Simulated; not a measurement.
# Sr on Ni(111): change of the work function

How does one ordered layer of Sr (fcc site) change the work function of Ni(111), and what dipole does each adsorbate carry?

Main program and level: unnamed code; plane-wave DFT, RPBE, built-in PAW, in the first sound run; inputs show where later runs differ.

Most raw output is cut from this account.

### Step 1. Set-up

The cell holds 4 atoms: 4 Ni. Its edges and angles: a = 2.489 Å, b = 2.489 Å, c = 24.097 Å, α = 90.0°, β = 90.0°, γ = 60.0°. Vacuum lies along c.

### Step 2. The clean slab

The bare slab comes first, as the zero from which every change is counted. The two lowest layers are held at bulk places and the upper ones relax. The dipole correction removes the false field that a one-sided slab makes across the periodic vacuum, so each face gets a flat vacuum level of its own.

Input file input.yaml:

```yaml
crystal:
  lattice:
    - [2.4890158698, 0.0, 0.0]
    - [1.2445079349, 2.1555509736, 0.0]
    - [0.0, 0.0, 24.0968188426]
  atoms:
    - { symbol: Ni, position: [0.0, 0.0, 0.3734932839], spin: 0.7 }
    - { symbol: Ni, position: [0.3333333333, 0.3333333333, 0.4578310946], spin: 0.7 }
    - { symbol: Ni, position: [0.6666666667, 0.6666666667, 0.5421689054], spin: 0.7 }
    - { symbol: Ni, position: [0.0, 0.0, 0.6265067161], spin: 0.7 }
magnetization:
  spin_polarized: true
kpoints:
  mp_grid: { grid: [14, 14, 1] }
hamiltonian:
  xc: rpbe
scf:
  occupations: { method: fermi_dirac, width: 0.1 }
  convergence: { dr2_threshold: 1.0e-08 }
efield:
  axis: 3
  dipole_correction: true
  ramp_position: 0.97
  ramp_width: 0.06
relax:
  f_tol: 0.02
  max_steps: 60
  constraints: [{ sites: [0, 1] }]
output:
  write_potential: true
  write_density: true
  volumetric_format: npy
```

Run with:

```bash
$ dft run input.yaml --threads 8 --pin off --max-ram 12288MiB --backend cpu --events-out ev --progress --plain --runs-dir out
```

Elapsed: 12 s, on 8 threads of Intel Xeon 6975P-C (Granite Rapids), shared host; peak memory 0.75 GiB.

Step by step:

| step | energy less that of the first step (eV) | largest force component (eV/Å) |
| --- | --- | --- |
| 1 | 0.0000 | 0.0961 |
| 2 | -0.0013 | 0.0607 |
| 3 | -0.0020 | 0.0028 |

Forces are held to the 6 operations that the run works with; a distortion that breaks them can't arise in this run.

The atoms that moved most (Å):

| atom | dx | dy | dz | length |
| --- | --- | --- | --- | --- |
| Ni4 | 0.000 | 0.000 | 0.033 | 0.033 |
| Ni3 | 0.000 | 0.000 | 0.027 | 0.027 |

Numbers from this step:

```yaml
energy_at_zero_smearing: -23377.7988 eV
total_moment: 2.684 μB
site_moments: 0.7147, 0.7201, 0.7200, 0.7145 μB
work_function_upper_face: 4.909 eV
dipole_along_the_normal: -5.05e-5 e·Å
```

Running mean over 2.032 Å of the planar mean; the ramp of the sawtooth is left out. The electron's electrostatic potential energy less the Fermi level by z:

z (Å), electron's electrostatic potential energy less the Fermi level (eV) and a bar from the least value:
```
      3.0        4.9 ##############################
      3.5        4.9 ##############################
      4.0        4.9 ##############################
      4.5        4.9 ##############################
      5.0        4.9 ##############################
      5.5        4.9 ##############################
      6.0        4.9 ##############################
      6.5        4.7 ##############################
      7.0        4.2 #############################
      7.5        2.1 ########################
      8.0       -3.3 ##############
      8.5       -8.5 ####
      9.0      -10.1 #
      9.5      -10.3 
     10.0      -10.4 
     10.5      -10.4 
     11.0      -10.5 
     11.5      -10.3 
     12.0      -10.2 #
     12.5      -10.3 
     13.0      -10.4 
     13.5      -10.4 
     14.0      -10.3 
     14.5      -10.3 
     15.0      -10.2 
     15.5       -9.2 ##
     16.0       -4.9 ###########
     16.5        1.0 ######################
     17.0        3.9 ############################
     17.5        4.6 #############################
     18.0        4.8 ##############################
     18.5        4.9 ##############################
     19.0        4.9 ##############################
     19.5        4.9 ##############################
     20.0        4.9 ##############################
     20.5        4.9 ##############################
     21.0        4.9 ##############################
```

Site moment by atom:

| atom | site moment (μB) |
| --- | --- |
| Ni1 | 0.715 |
| Ni2 | 0.720 |
| Ni3 | 0.720 |
| Ni4 | 0.715 |

The relaxation took 3 steps and lowered the energy by 0.0020 eV; the largest force on the free atoms ends at 0.0028 eV/Å.

The work function of the upper face is 4.91 eV.

### Step 3. Adsorbate added

System of this step: Sr/Ni(111). The cell holds 17 atoms: 16 Ni and 1 Sr. Its edges and angles: a = 4.978 Å, b = 4.978 Å, c = 27.156 Å, α = 90.0°, β = 90.0°, γ = 60.0°. Vacuum lies along c.

The clean slab as it ended is repeated in the plane and the adsorbate is set on one face; the cell's size fixes the coverage, and the k-mesh shrinks with it to keep the sampling density about even. Adsorbate and upper layers relax, since the dipole depends on the height.

Input file input.yaml:

```yaml
crystal:
  lattice:
    - [4.9780317395, 0.0, 0.0]
    - [2.4890158698, 4.3111019473, 0.0]
    - [0.0, 0.0, 27.1557649801]
  atoms:
    - { symbol: Ni, position: [0.0, 0.0, 0.3314213393], spin: 0.71 }
    - { symbol: Ni, position: [0.1666666667, 0.1666666667, 0.4062589639], spin: 0.72 }
    - { symbol: Ni, position: [0.3333333333, 0.3333333333, 0.4820788323], spin: 0.72 }
    - { symbol: Ni, position: [0.0, 0.0, 0.5571632167], spin: 0.71 }
    - { symbol: Ni, position: [0.0, 0.5, 0.3314213393], spin: 0.71 }
    - { symbol: Ni, position: [0.1666666667, 0.6666666667, 0.4062589639], spin: 0.72 }
    - { symbol: Ni, position: [0.3333333333, 0.8333333333, 0.4820788323], spin: 0.72 }
    - { symbol: Ni, position: [0.0, 0.5, 0.5571632167], spin: 0.71 }
    - { symbol: Ni, position: [0.5, 0.0, 0.3314213393], spin: 0.71 }
    - { symbol: Ni, position: [0.6666666667, 0.1666666667, 0.4062589639], spin: 0.72 }
    - { symbol: Ni, position: [0.8333333333, 0.3333333333, 0.4820788323], spin: 0.72 }
    - { symbol: Ni, position: [0.5, 0.0, 0.5571632167], spin: 0.71 }
    - { symbol: Ni, position: [0.5, 0.5, 0.3314213393], spin: 0.71 }
    - { symbol: Ni, position: [0.6666666667, 0.6666666667, 0.4062589639], spin: 0.72 }
    - { symbol: Ni, position: [0.8333333333, 0.8333333333, 0.4820788323], spin: 0.72 }
    - { symbol: Ni, position: [0.5, 0.5, 0.5571632167], spin: 0.71 }
    - { symbol: Sr, position: [0.1666666667, 0.1666666667, 0.6685786607] }
magnetization:
  spin_polarized: true
kpoints:
  mp_grid: { grid: [7, 7, 1] }
hamiltonian:
  xc: rpbe
scf:
  occupations: { method: fermi_dirac, width: 0.1 }
  convergence: { dr2_threshold: 1.0e-08 }
efield:
  axis: 3
  dipole_correction: true
  ramp_position: 0.97
  ramp_width: 0.06
relax:
  f_tol: 0.02
  max_steps: 60
  constraints: [{ sites: [0, 1, 4, 5, 8, 9, 12, 13] }]
output:
  bader: true
  dos: { projected: true, e_range: [-8, 4] }
  write_potential: true
  write_density: true
  volumetric_format: npy
  elf: true
```

Run time: 3.3 min. Hardware: 8 threads; peak memory 5.1 GiB; 24 min of CPU time.

The steps of the relaxation:

| step | energy less that of the first step (eV) | largest force component (eV/Å) |
| --- | --- | --- |
| 1 | 0.0000 | 0.9739 |
| 2 | -0.1562 | 0.8310 |
| 3 | -0.2592 | 0.6476 |
| 4 | -0.3468 | 0.1905 |
| 5 | -0.3554 | 0.0274 |
| 6 | -0.3558 | 0.0051 |

The run keeps the 6 symmetry operations that it works with, so distortions that break them were not tested.

The atoms that moved most (Å):

| atom | dx | dy | dz | length |
| --- | --- | --- | --- | --- |
| Sr17 | 0.000 | 0.000 | -0.532 | 0.532 |
| Ni16 | 0.000 | 0.000 | 0.151 | 0.151 |
| Ni15 | 0.000 | 0.000 | -0.036 | 0.036 |
| Ni4 | -0.016 | -0.009 | -0.013 | 0.022 |
| Ni12 | 0.016 | -0.009 | -0.013 | 0.022 |
| Ni8 | 0.000 | 0.018 | -0.013 | 0.022 |
| Ni11 | -0.007 | 0.004 | 0.015 | 0.017 |
| Ni7 | 0.000 | -0.008 | 0.015 | 0.017 |

Numbers from this step:

```yaml
energy_at_zero_smearing: -97063.5277 eV
total_moment: 9.814 μB
work_function_upper_face: 2.532 eV
work_function_lower_face: 4.896 eV
dipole_along_the_normal: 0.2803 e·Å
step_between_the_vacuum_levels: -2.364 eV
```

Running mean over 2.032 Å of the planar mean; the ramp of the sawtooth is left out. Electron's electrostatic potential energy less the Fermi level against z:

| z (Å) | electron's electrostatic potential energy less the Fermi level (eV) |
| --- | --- |
| 3.5 | 4.90 |
| 4.0 | 4.90 |
| 4.5 | 4.89 |
| 5.0 | 4.89 |
| 5.5 | 4.88 |
| 6.0 | 4.84 |
| 6.5 | 4.71 |
| 7.0 | 4.20 |
| 7.5 | 2.10 |
| 8.0 | -3.33 |
| 8.5 | -8.50 |
| 9.0 | -10.1 |
| 9.5 | -10.3 |
| 10.0 | -10.4 |
| 10.5 | -10.4 |
| 11.0 | -10.4 |
| 11.5 | -10.3 |
| 12.0 | -10.1 |
| 12.5 | -10.2 |
| 13.0 | -10.4 |
| 13.5 | -10.3 |
| 14.0 | -10.0 |
| 14.5 | -10.0 |
| 15.0 | -10.1 |
| 15.5 | -9.53 |
| 16.0 | -6.48 |
| 16.5 | -3.37 |
| 17.0 | -3.62 |
| 17.5 | -4.71 |
| 18.0 | -4.79 |
| 18.5 | -3.05 |
| 19.0 | -0.306 |
| 19.5 | 1.23 |
| 20.0 | 1.88 |
| 20.5 | 2.21 |
| 21.0 | 2.38 |
| 21.5 | 2.46 |
| 22.0 | 2.50 |
| 22.5 | 2.52 |
| 23.0 | 2.53 |
| 23.5 | 2.53 |
| 24.0 | 2.53 |

The density of states has structure finer than the step of the table below, so its rows give means over 0.25 eV, whole bins alone (the curve runs from -8 to 1.98 eV). Peaks (eV: height): total -2.050: 62.7, -1.860: 63.5, -1.560: 84.2, -1.230: 60.3, -0.930: 85.3, -0.780: 65.3, -0.600: 83.1; up -2.470: 28.6, -2.260: 31.1, -2.050: 44.8, -1.560: 42.8, -1.080: 32.8, -0.780: 42.3, -0.600: 55.7; down -1.860: 35.5, -1.560: 41.3, -1.410: 31.8, -0.930: 60.2, -0.630: 36.1, -0.480: 30.6, 0.120: 54.0.

Density of states against energy, zero at the Fermi level; means over each step; values in states/eV a cell:

| energy (eV) | total | up | down |
| --- | --- | --- | --- |
| -7.75 | 0.876 | 0.436 | 0.441 |
| -7.50 | 0.942 | 0.472 | 0.470 |
| -7.25 | 1.40 | 0.634 | 0.763 |
| -7.00 | 2.08 | 1.05 | 1.03 |
| -6.75 | 2.15 | 0.968 | 1.18 |
| -6.50 | 1.84 | 0.963 | 0.879 |
| -6.25 | 2.89 | 1.46 | 1.44 |
| -6.00 | 1.17 | 0.629 | 0.538 |
| -5.75 | 1.91 | 0.735 | 1.17 |
| -5.50 | 5.00 | 2.56 | 2.45 |
| -5.25 | 3.67 | 1.87 | 1.79 |
| -5.00 | 2.52 | 1.39 | 1.13 |
| -4.75 | 8.50 | 5.23 | 3.27 |
| -4.50 | 10.7 | 6.57 | 4.16 |
| -4.25 | 9.52 | 7.51 | 2.02 |
| -4.00 | 21.6 | 12.4 | 9.15 |
| -3.75 | 21.5 | 15.0 | 6.51 |
| -3.50 | 20.1 | 10.7 | 9.42 |
| -3.25 | 26.6 | 14.0 | 12.7 |
| -3.00 | 23.6 | 11.8 | 11.8 |
| -2.75 | 29.7 | 16.6 | 13.1 |
| -2.50 | 37.3 | 21.9 | 15.3 |
| -2.25 | 42.1 | 27.3 | 14.8 |
| -2.00 | 49.9 | 29.9 | 20.0 |
| -1.75 | 38.3 | 15.1 | 23.2 |
| -1.50 | 49.5 | 20.1 | 29.4 |
| -1.25 | 42.6 | 23.7 | 18.9 |
| -1.00 | 51.3 | 26.7 | 24.6 |
| -0.75 | 53.9 | 36.3 | 17.6 |
| -0.50 | 45.2 | 19.5 | 25.7 |
| -0.25 | 25.8 | 3.77 | 22.0 |
| 0.00 | 29.9 | 2.90 | 27.0 |
| 0.25 | 27.9 | 4.12 | 23.8 |
| 0.50 | 7.64 | 4.11 | 3.53 |
| 0.75 | 9.72 | 2.95 | 6.77 |
| 1.00 | 7.67 | 3.57 | 4.11 |
| 1.25 | 6.59 | 3.57 | 3.02 |
| 1.50 | 9.78 | 4.59 | 5.19 |
| 1.75 | 7.61 | 1.90 | 5.70 |

Projected DOS per atom over height of the atomic layer and energy from the Fermi level. Layers: Ni4 Ni4 Ni4 Ni4 Sr from below.

Ten even steps from '0' (0.00 states/eV) to '9' (3.56 states/eV), each cell a mean:
```
00000
00000
10110
22221
54441
76790
97680
97770
86691
66670
45540
34430
24420
13310
12110
00000
00000
00000
00000
00000
00000
00000
```
Columns: height of the atomic layer (Å) from 9 to 17.6 (not evenly spaced); rows upwards: energy from the Fermi level (eV) from -7.96 to 1.95.

Projected DOS per atom, spin up over height of the atomic layer and energy from the Fermi level. Layers: Ni4 Ni4 Ni4 Ni4 Sr from below.

Ten even steps from '_' (0.00 states/eV) to '@' (2.10 states/eV), each cell a mean:
```
__________
__________
__________
______....
________..
==++****..
@@####@@__
##++****__
##==++##..
%%##**%%__
==++++==__
----==--__
::++==::__
::----..__
..::::..__
__________
__________
__________
__________
__________
__________
__________
```
Columns: height of the atomic layer (Å) from 9 to 17.6 (not evenly spaced); rows upwards: energy from the Fermi level (eV) from -7.96 to 1.95.

Projected DOS per atom, spin down over height of the atomic layer and energy from the Fermi level. Layers: Ni4 Ni4 Ni4 Ni4 Sr from below.

Values in states/eV, 22 rows by 5 columns, each cell a mean:
```
0.17 0.16 0.16 0.16 0.06
0.13 0.11 0.14 0.14 0.08
0.27 0.22 0.24 0.28 0.14
0.68 0.71 0.68 0.52 0.28
1.68 1.60 1.49 1.47 0.29
1.63 1.18 1.36 1.77 0.13
1.18 0.99 1.01 1.07 0.04
2.02 1.34 1.45 1.53 0.18
1.29 1.23 1.14 1.71 0.27
0.69 0.87 0.90 0.96 0.21
0.68 0.78 0.78 0.77 0.01
0.49 0.87 0.82 0.49 0.01
0.33 0.54 0.52 0.37 0.01
0.22 0.46 0.43 0.22 0.02
0.19 0.26 0.25 0.19 0.02
0.08 0.08 0.08 0.09 0.01
0.11 0.13 0.13 0.11 0.02
0.03 0.05 0.05 0.03 0.00
0.05 0.08 0.08 0.06 0.01
0.05 0.08 0.08 0.05 0.01
0.03 0.06 0.05 0.03 0.00
0.01 0.04 0.04 0.01 0.00
```
Columns: height of the atomic layer (Å) from 9 to 17.6 (not evenly spaced); rows upwards: energy from the Fermi level (eV) from -7.96 to 1.95.

Site moment by atom:

| atom | site moment (μB) |
| --- | --- |
| Ni1 | 0.716 |
| Ni2 | 0.723 |
| Ni3 | 0.685 |
| Ni4 | 0.505 |
| Ni5 | 0.716 |
| Ni6 | 0.718 |
| Ni7 | 0.685 |
| Ni8 | 0.505 |
| Ni9 | 0.716 |
| Ni10 | 0.718 |
| Ni11 | 0.685 |
| Ni12 | 0.505 |
| Ni13 | 0.713 |
| Ni14 | 0.718 |
| Ni15 | 0.678 |
| Ni16 | 0.581 |
| Sr17 | -0.022 |

Spin density in the ca plane at fractional y = 0.167, with atoms of Ni and Sr within 0.2 Å of it.

Values in units of 1e-1 e/Å³, 7 rows by 16 columns, each cell a mean:
```
 0.4  0.0  0.0 -0.1  0.3  0.1  0.2  0.1  0.0  0.0  0.0  0.0  0.0  0.0  0.0  0.0
 0.0 -0.1  3.7  0.7  0.0  0.0  0.0  0.0  0.0  0.0  0.0  0.0  0.0  0.0  0.0  0.0
-0.1 -0.1  8.9  1.6 -0.1 -0.1 -0.1 -0.1  0.0  0.0  0.0  0.0  0.0  0.0  0.0  0.0
 0.3  0.0  0.2  0.0  0.2  0.1  0.2  0.0  0.0  0.0  0.0  0.0  0.0  0.0  0.0  0.0
 0.2  0.0  0.4  0.0  0.2  0.0  0.1  0.0  0.0  0.0  0.0  0.0  0.0  0.0  0.0  0.0
-0.1  0.0 10.0  1.8 -0.1 -0.1 -0.1 -0.1  0.0  0.0  0.0  0.0  0.0  0.0  0.0  0.0
 0.0 -0.1  2.6  0.5  0.0  0.0  0.0 -0.1  0.0  0.0  0.0  0.0  0.0  0.0  0.0  0.0
```
Columns run along c (16.0 Å, from fractional 0.31 to 0.90 of the cell), rows up along a (5.0 Å). Atoms in or near the plane, at fractional coordinates: Ni at (0.41, 0.17), Ni at (0.41, 0.67), Sr at (0.65, 0.17).

ELF of down spins in the ca plane at fractional y = 0.167, with atoms of Ni and Sr within 0.2 Å of it. It is the smooth field of the valence electrons, not physical close to the nuclei.

Ten even steps from '0' (0.00) to '9' (0.85), each cell a mean:
```
22222322232222222222232135531001221100000000
22222222223222222222233100000012221100000000
22223223223222222222233311001233321100000000
33332246522333323333444332223344321100000000
43332257522433323333444332223444321100000000
22223233322322222222233321111233321100000000
22222222223222222222233100000112321100000000
22222322232222222222232124431001221100000000
22223222223222222222231489984101221100000000
32233235422322222223332797897200121100000000
44442257522443323334432871498300121100000000
33333245422332222223432896797200121100000000
22223222223222222222231499994101221100000000
```
Columns run along c (16.0 Å, from fractional 0.31 to 0.90 of the cell), rows up along a (5.0 Å). Atoms in or near the plane, at fractional coordinates: Ni at (0.41, 0.17), Ni at (0.41, 0.67), Sr at (0.65, 0.17).

Valence density in the ca plane at fractional y = 0.167, with atoms of Ni and Sr within 0.2 Å of it. It is the smooth field of the valence electrons, not physical close to the nuclei.

Ten steps, logarithmic in the rise over the least value, from '0' (0 e/Å³) to '9' (44 e/Å³), each cell a mean:
```
13311011100123211232100001100000000000000000
12211111111122211122100000000000000000000000
11111145421111100111100000000000000000000000
01111379731111000011000000000000000000000000
01111379831111000011000000000000000000000000
11111146421111100111100000000000000000000000
12211112111122111122100000000000000000000000
13311011100123211232100001000000000000000000
12211123211122111121100123210000000000000000
01111257621111100111000234431000000000000000
01111379841010000000001243331000000000000000
01111268631111000011001234431000000000000000
11111123211111111111100123320000000000000000
```
Columns run along c (16.0 Å, from fractional 0.31 to 0.90 of the cell), rows up along a (5.0 Å). Atoms in or near the plane, at fractional coordinates: Ni at (0.41, 0.17), Ni at (0.41, 0.67), Sr at (0.65, 0.17).

The relaxation took 6 steps and lowered the energy by 0.36 eV; the largest force on the free atoms ends at 0.0051 eV/Å.

By hand: a sheet of dipoles makes a step −p/(ε₀A) in the electron's potential. With e/ε₀ = 180.95 V·Å, p = 0.2803 e·Å and A = 21.46 Å², that is −180.95 × (0.2803) / 21.46 = -2.364 eV, and the two vacuum levels of the run differ by -2.364 eV.

The covered face has 2.53 eV, -2.38 eV against the clean one; the bare back face has moved by -0.01 eV, a measure of how thin the slab is.

### Step 4. Work function against coverage

This step: plane-wave DFT, RPBE, built-in PAW; work function against coverage.

The runs are now put side by side.

This step gave:

```yaml
work_function_of_the_clean_face: 4.909 eV
largest_change_of_the_work_function: -2.377 eV
```

The work function of the covered face by coverage:

| coverage (adsorbates/nm²) | work function of the covered face (eV) |
| --- | --- |
| 0.00 | 4.91 |
| 4.66 | 2.53 |

The dipole per adsorbate comes from the change of the cell's dipole. Coverage, by row:

| coverage (1/nm²) | coverage (ML) | work function (eV) | change (eV) | dipole per adsorbate, positive end outwards (debye) | mean height of the added atoms over the highest substrate atom (Å) |
| --- | --- | --- | --- | --- | --- |
| 4.66 | 0.25 | 2.532 | -2.377 | 1.347 | 2.342 |

### Step 5. The 0.25 ML cell at another level of theory

This step: plane-wave DFT, PBE, JTH PAW.

The geometry is kept and the functional is PBE; other changes against the main runs: JTH PAW files and cutoff 420 → n/a.

Input file input.yaml:

```yaml
crystal:
  lattice:
    - [4.9780317395, 0.0, 0.0]
    - [2.4890158698, 4.3111019473, 0.0]
    - [0.0, 0.0, 27.1557649801]
  atoms:
    - { symbol: Ni, position: [0.0, 0.0, 0.3314213393], spin: 0.7 }
    - { symbol: Ni, position: [0.1666666667, 0.1666666667, 0.4062589639], spin: 0.7 }
    - { symbol: Ni, position: [0.3343184663, 0.3343184663, 0.4826311668], spin: 0.7 }
    - { symbol: Ni, position: [-0.00209778, -0.00209778, 0.5566839004], spin: 0.7 }
    - { symbol: Ni, position: [0.0, 0.5, 0.3314213393], spin: 0.7 }
    - { symbol: Ni, position: [0.1666666667, 0.6666666667, 0.4062589639], spin: 0.7 }
    - { symbol: Ni, position: [0.3343184663, 0.8313630673, 0.4826311668], spin: 0.7 }
    - { symbol: Ni, position: [-0.00209778, 0.5041955601, 0.5566839004], spin: 0.7 }
    - { symbol: Ni, position: [0.5, 0.0, 0.3314213393], spin: 0.7 }
    - { symbol: Ni, position: [0.6666666667, 0.1666666667, 0.4062589639], spin: 0.7 }
    - { symbol: Ni, position: [0.8313630673, 0.3343184663, 0.4826311668], spin: 0.7 }
    - { symbol: Ni, position: [0.5041955601, -0.00209778, 0.5566839004], spin: 0.7 }
    - { symbol: Ni, position: [0.5, 0.5, 0.3314213393], spin: 0.7 }
    - { symbol: Ni, position: [0.6666666667, 0.6666666667, 0.4062589639], spin: 0.7 }
    - { symbol: Ni, position: [0.8333333333, 0.8333333333, 0.4807356559], spin: 0.7 }
    - { symbol: Ni, position: [0.5, 0.5, 0.5627300594], spin: 0.7 }
    - { symbol: Sr, position: [0.1666666667, 0.1666666667, 0.6489806225] }
magnetization:
  spin_polarized: true
kpoints:
  mp_grid: { grid: [7, 7, 1] }
hamiltonian:
  xc: pbe
  pseudopotentials: { kind: paw, source: jth }
scf:
  occupations: { method: fermi_dirac, width: 0.1 }
  convergence: { dr2_threshold: 1.0e-08 }
efield:
  axis: 3
  dipole_correction: true
  ramp_position: 0.97
  ramp_width: 0.06
output:
  write_potential: true
  write_density: true
  volumetric_format: npy
```

It took 1.7 s on 8 threads; peak memory 0.65 GiB.

The program refused the input before any cycle.

### Step 6. The 0.25 ML cell at another level of theory, cutoff 420 eV, functional PBEsol

This step: plane-wave DFT, PBEsol, built-in PAW.

The geometry is kept and the functional is PBEsol.

input.yaml, as its differences from that of step 5:

```diff
@@ -28,4 +28,3 @@
 hamiltonian:
-  xc: pbe
-  pseudopotentials: { kind: paw, source: jth }
+  xc: pbesol
 scf:
```

Wall time 41 s (8 threads); peak memory 4.8 GiB; 4.9 min of CPU time.

This step gave:

```
energy at zero smearing        : -96366.8034 eV
total moment                   : 9.642 μB
work function, upper face      : 2.603 eV
work function, lower face      : 5.210 eV
dipole along the normal        : 0.3092 e·Å
step between the vacuum levels : -2.607 eV
```

The work function comes to 2.60 eV, +0.07 eV from the first level.

### Step 7. The 0.25 ML cell at another level of theory, cutoff 1400 eV, functional PBE

This step: plane-wave DFT, PBE, norm-conserving.

The geometry is kept and the functional is PBE; other changes against the main runs: norm-conserving files and cutoff 420 → 1400.

input.yaml, as its differences from that of step 6:

```diff
@@ -28,3 +28,4 @@
 hamiltonian:
-  xc: pbesol
+  xc: pbe
+  pseudopotentials: { kind: nc }
 scf:
```

Run time: 4.7 min. Hardware: 8 threads; peak memory 9 GiB; 36 min of CPU time.

The work function comes to 2.59 eV, +0.06 eV from the first level.

(Continued in part 2 of 2.)

[Logs are printed without paths, hosts, clocks, repeated set-up lines and the standing remarks that a program may print on its own settings, such as how far it seeks lower states.]

[Hosts, paths, dates, database ids (printed as entryN), source tags and the programs' standing remarks are cut or masked in the printed files.]

[Maps of the electrostatic potential energy from the program leave out the sawtooth potential of an applied field or a dipole correction, so their vacuum need not be flat; planar profiles and work functions include it.]
